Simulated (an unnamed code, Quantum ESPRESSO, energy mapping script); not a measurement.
# CrCuO2 in the delafossite structure: energy mapping under PBE+U (3.15 eV), QE, GBRV, part 3 of 3

Aim: the exchange couplings of CrCuO2 in the delafossite structure from the energies of a few collinear orders, and the ordering temperature that they give.

PBE with U = 3.15 eV on Cr d, ortho-atomic projectors; plane waves, U on orthogonalised atomic orbitals unless named otherwise, collinear spin, no spin–orbit coupling.

So far. Step 7 (Run 5 (parallel; cell C, 8 atoms)): The run ends ferromagnetic. For each magnetic atom its energy differs from the parallel run of the first cell by 0.04 meV, an error that one common reference would have brought in. Step 8 (Order 6: compensated +−, cell C of 8 atoms): The run ends antiferromagnetic, 1.41 meV a magnetic atom below the parallel order of its cell.

### Step 9. Order 7: parallel, cell D of 8 atoms

Level of this step: PBE with U = 3.15 eV on Cr d, ortho-atomic projectors, GBRV potentials (Quantum ESPRESSO).

The parallel order again, as the reference for this cell.

This run holds the same structure in another cell (b 2.968 → 5.141 Å, c 11.381 → 5.881 Å, α 82.5 → 98.4°, β 82.5 → 104.6°, γ 60.0 → 90.0°).

Contents of pw.in:

```
&control
  calculation = 'scf'
  prefix = 'pw'
  outdir = './tmp/'
  pseudo_dir = './pseudo/'
  verbosity = 'low'
/
&system
  ibrav = 0
  nat = 8
  ntyp = 3
  ecutwfc = 45
  ecutrho = 360
  nbnd = 67
  occupations = 'smearing'
  smearing = 'fd'
  degauss = 0.00367493
  nspin = 2
  starting_magnetization(1) = 0.2143
/
&electrons
  conv_thr = 2.0e-08
  electron_maxstep = 120
  mixing_beta = 0.3
  mixing_mode = 'plain'
/
ATOMIC_SPECIES
  Cr 51.9961 Cr.upf
  Cu 63.5460 Cu.upf
  O 15.9990 O.upf
CELL_PARAMETERS angstrom
  -2.96807136 0.00000000 0.00000000
  0.00000000 5.14085039 0.00000000
  1.48403568 -0.85680840 -5.62551626
ATOMIC_POSITIONS crystal
  Cr 0.25000000 0.75000000 0.50000000
  Cr 0.75000000 0.25000000 0.50000000
  Cu 0.00000000 0.00000000 0.00000000
  Cu 0.50000000 0.50000000 0.00000000
  O 0.83848366 0.94616122 0.67696732
  O 0.33848366 0.44616122 0.67696732
  O 0.66151634 0.55383878 0.32303268
  O 0.16151634 0.05383878 0.32303268
K_POINTS automatic
  7 4 7 0 0 0
HUBBARD {ortho-atomic}
U Cr-3d 3.15
```

The run is started by

```console
$ OMP_NUM_THREADS=1 mpirun -n 8 pw.x -nk 8 -in pw.in > pw.out
```

What it wrote:

```text
[banner, memory and clock lines left out]
Program PWSCF v.7.5 starts
[...]
unit-cell volume          =     579.2530 (a.u.)^3
     number of atoms/cell      =            8
[...]
number of electrons       =        90.00
     number of Kohn-Sham states=           67
     kinetic-energy cutoff     =      45.0000  Ry
     charge density cutoff     =     360.0000  Ry
[...]
The total energy is F=E-TS. E is the sum of the following terms:
     one-electron contribution =    -827.01487998 Ry
     hartree contribution      =     460.19421909 Ry
     xc contribution           =    -152.22217973 Ry
     ewald contribution        =    -768.94045648 Ry
     Hubbard energy            =       0.21683508 Ry
     total magnetization       =     6.00 Bohr mag/cell
     absolute magnetization    =     6.34 Bohr mag/cell
     convergence has been achieved in  17 iterations
[key lines of the parts left out:]
!    total energy              =   -1287.76646203 Ry
the Fermi energy is    12.5579 ev
```

The run ends ferromagnetic. For each magnetic atom its energy differs from the parallel run of the first cell by 0.02 meV, an error that one common reference would have brought in.

### Step 10. Compensated +− start in cell D (8 atoms)

This order reverses 4 of the 6 neighbours at 2.97 Å, 4 of the 6 neighbours at 5.14 Å and 2 of the 6 neighbours at 5.88 Å, counted for an average magnetic atom.

pw.in, as its differences from that of step 9:

```diff
@@ -10,6 +10,6 @@
   nat = 8
-  ntyp = 3
+  ntyp = 4
   ecutwfc = 45
   ecutrho = 360
-  nbnd = 67
+  nbnd = 64
   occupations = 'smearing'
@@ -19,2 +19,3 @@
   starting_magnetization(1) = 0.2143
+  starting_magnetization(2) = -0.2143
 /
@@ -27,3 +28,4 @@
 ATOMIC_SPECIES
-  Cr 51.9961 Cr.upf
+  Cr1 51.9961 Cr.upf
+  Cr2 51.9961 Cr.upf
   Cu 63.5460 Cu.upf
@@ -35,4 +37,4 @@
 ATOMIC_POSITIONS crystal
-  Cr 0.25000000 0.75000000 0.50000000
-  Cr 0.75000000 0.25000000 0.50000000
+  Cr1 0.25000000 0.75000000 0.50000000
+  Cr2 0.75000000 0.25000000 0.50000000
   Cu 0.00000000 0.00000000 0.00000000
@@ -46,2 +48,3 @@
 HUBBARD {ortho-atomic}
-U Cr-3d 3.15
+U Cr1-3d 3.15
+U Cr2-3d 3.15
```

What it wrote:

```text
[banner, memory and clock lines left out]
Program PWSCF v.7.5 starts
[...]
unit-cell volume          =     579.2530 (a.u.)^3
     number of atoms/cell      =            8
[...]
number of electrons       =        90.00
     number of Kohn-Sham states=           64
     kinetic-energy cutoff     =      45.0000  Ry
     charge density cutoff     =     360.0000  Ry
[...]
The total energy is F=E-TS. E is the sum of the following terms:
     one-electron contribution =    -826.97269281 Ry
     hartree contribution      =     460.13775517 Ry
     xc contribution           =    -152.21023941 Ry
     ewald contribution        =    -768.94045648 Ry
     Hubbard energy            =       0.21866875 Ry
     total magnetization       =    -0.00 Bohr mag/cell
     absolute magnetization    =     6.27 Bohr mag/cell
     convergence has been achieved in  16 iterations
[key lines of the parts left out:]
!    total energy              =   -1287.76696480 Ry
the Fermi energy is    12.6105 ev
```

The run ends antiferromagnetic, 3.42 meV a magnetic atom below the parallel order of its cell.

### Step 11. Mapping onto a Heisenberg model

Each energy difference is a sum of couplings weighted by the pairs that the order reverses. A few near shells are fitted to the differences by least squares. Energies are those extrapolated to zero occupation width, not the free energies F.

The orders that converged (zero: parallel moments in the same cell):

| order | atoms | energy (meV a magnetic atom) | moments (μB) | moments kept as typed | opposed neighbours at 2.97, 5.14, 5.88 Å |
| --- | --- | --- | --- | --- | --- |
| parallel in cell A | 8 | 0.00 | 2.49 | yes | 0, 0, 0 |
| compensated +− in cell A | 8 | -3.35 | 2.46 | yes | 4, 4, 4 |
| parallel in cell B | 12 | 0.00 | 2.49 | yes | 0, 0, 0 |
| uncompensated ++− in cell B | 12 | -2.60 | 2.46 to 2.48 | yes | 2.67, 4, 4 |
| parallel in cell C | 8 | 0.00 | 2.49 | yes | 0, 0, 0 |
| compensated +− in cell C | 8 | -1.41 | 2.49 | yes | 0, 0, 6 |
| parallel in cell D | 8 | 0.00 | 2.49 | yes | 0, 0, 0 |
| compensated +− in cell D | 8 | -3.42 | 2.46 | yes | 4, 4, 2 |

Fitted to E = −Σ J e·e over ordered pairs of unit vectors (J > 0 favours parallel moments):

| pair | distance (Å) | neighbours | J (meV) |
| --- | --- | --- | --- |
| Cr–Cr | 2.97 | 6 | -0.377 |
| Cr–Cr | 5.14 | 6 | 0.0364 |
| Cr–Cr | 5.88 | 6 | -0.111 |

Adding the shell at 6.59 Å gives -0.35, 0.013, -0.084 and -0.034 meV, an exact solve that tests nothing.

Limits of this fit: near shells that these orders cannot separate enter the values; it ranks the two lowest orders otherwise than their energies do.

### Step 12. Outcome

```
lowest order tried                                              : compensated +− in cell D
largest fitted value (a combination of shells), Cr–Cr at 2.97 Å : -0.377 meV
```

Of the orders tried, CrCuO2 in the delafossite structure prefers the order “compensated +− in cell D” under PBE+U (3.15 eV), QE, GBRV, with 4 of 6 neighbours at 2.97 Å, 4 of 6 neighbours at 5.14 Å and 2 of 6 neighbours at 5.88 Å opposed. The next opposed order lies only 0.07 meV higher, so the two are not resolved. The largest fitted coupling is the Cr–Cr pair at 2.97 Å, antiferromagnetic at -0.38 meV, across a ligand at about 97°. The orders also reverse pairs at 5.94 and 6.59 Å, which are not fitted, so the fitted values hold their part too. With 4 differences for 3 couplings the fit misses by 0.25 meV at most, which is not small: farther shells, terms beyond the Heisenberg form or the mesh can cause that. In the fitted orders moments change by up to 1.1 % against the parallel run of the same cell, so their size stays put. With a near shell that the orders cannot separate, no temperature is given. The cell was built from a prototype and relaxed; a distortion that needs a larger cell, or another structure that the compound may prefer, is not captured.

[Logs and program files are shortened in this print: banners, set-up blocks, solver, clock and traceback lines can be left out without a mark of their own.]

[Logs are printed without paths, hosts, clocks, repeated set-up lines and the standing remarks that a program may print on its own settings, such as how far it seeks lower states.]

[Hosts, paths, dates, database ids (printed as entryN), source tags and the programs' standing remarks are cut or masked in the printed files.]

[Where a cell is said to come from a database of computed structures, the database is the Materials Project.]
